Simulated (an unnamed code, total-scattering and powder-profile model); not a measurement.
## A powder scan of BeCd

Simulated profile: kinematic lines, pseudo-Voigt shape with a Gaussian part from the instrument and a Lorentzian part 0.9λ/(D cos θ) + 4ε tan θ from the sample; no absorption or asymmetry.

Set-up: Cu Kα1+Kα2 X-rays, λ = 1.5406 Å (Kα1); 5° to 150° in steps of 0.02°; instrument width H² = U tan²θ + V tan θ + W with U = 0.0293, V = -0.00747, W = 0.00941 deg²; strongest peak 30000 counts, Poisson noise, background 0.5 % of it at low angle. The phase is pure BeCd. The structure is made up (other elements in a known structure type) and was relaxed with DFT (PBEsol) in that symmetry; it need not be stable. Peaks picked from the smoothed scan:

```csv
2θ (°),height,FWHM (°)
29.163,100.0,0.150
41.702,68.3,0.196
51.686,15.5,0.234
60.441,7.3,0.274
68.486,13.1,0.311
76.107,10.1,0.357
90.757,2.4,0.462
98.058,3.7,0.518
105.455,3.0,0.388
113.169,1.9,0.678
121.379,0.7,0.826
130.301,1.6,0.568
140.664,3.3,0.796
```

Picked widths are read at half the prominence, so those of peaks with close neighbours or at the end of the range are artefacts. Each line has a Kα2 partner, which isn't picked apart here.

Q: What cell do the peaks give, and how far can it be trusted?

On cubic axes (1/d² = (h² + k² + l²)/a²) the peaks free of neighbours at other d are 29.163° = 100, 41.702° = 110, 51.686° = 111, 60.441° = 200, 68.486° = 210, 76.107° = 211, 90.757° = 220, 98.058° = 221+300, 105.455° = 310, 113.169° = 311, 121.379° = 222, 130.301° = 320, 140.664° = 321. Least squares on the picked positions gives a = 3.0607 Å, r.m.s. 0.0130° in 2θ. Where Kα1 and Kα2 aren't resolved the maximum lies above the Kα1 position, which biases the cell low.

The simulation used a = 3.0611 Å in Pm-3m, with microstrain 0.0005; 13 lines above 0.2 % of the strongest lie in the range and 13 maxima were picked. The fitted edges miss the true ones by up to 0.0004 Å.

In the true structure no condition holds for general hkl: the lattice is primitive. The space group sets no further condition on zones or rows. Absences alone leave P23, Pm-3, P432, P-43m and Pm-3m; intensities must choose among them.

The run (unnamed code, cell relaxation, PBEsol, BeCd, 2 atoms, k-mesh 8×8×8, cutoff 420 eV) took 2.1 s on 4 threads of Intel Xeon Platinum 8488C (Sapphire Rapids), shared host.

[Logs are printed without paths, hosts, clocks, repeated set-up lines and the standing remarks that a program may print on its own settings, such as how far it seeks lower states.]

[A formula made up here can match a known compound.]
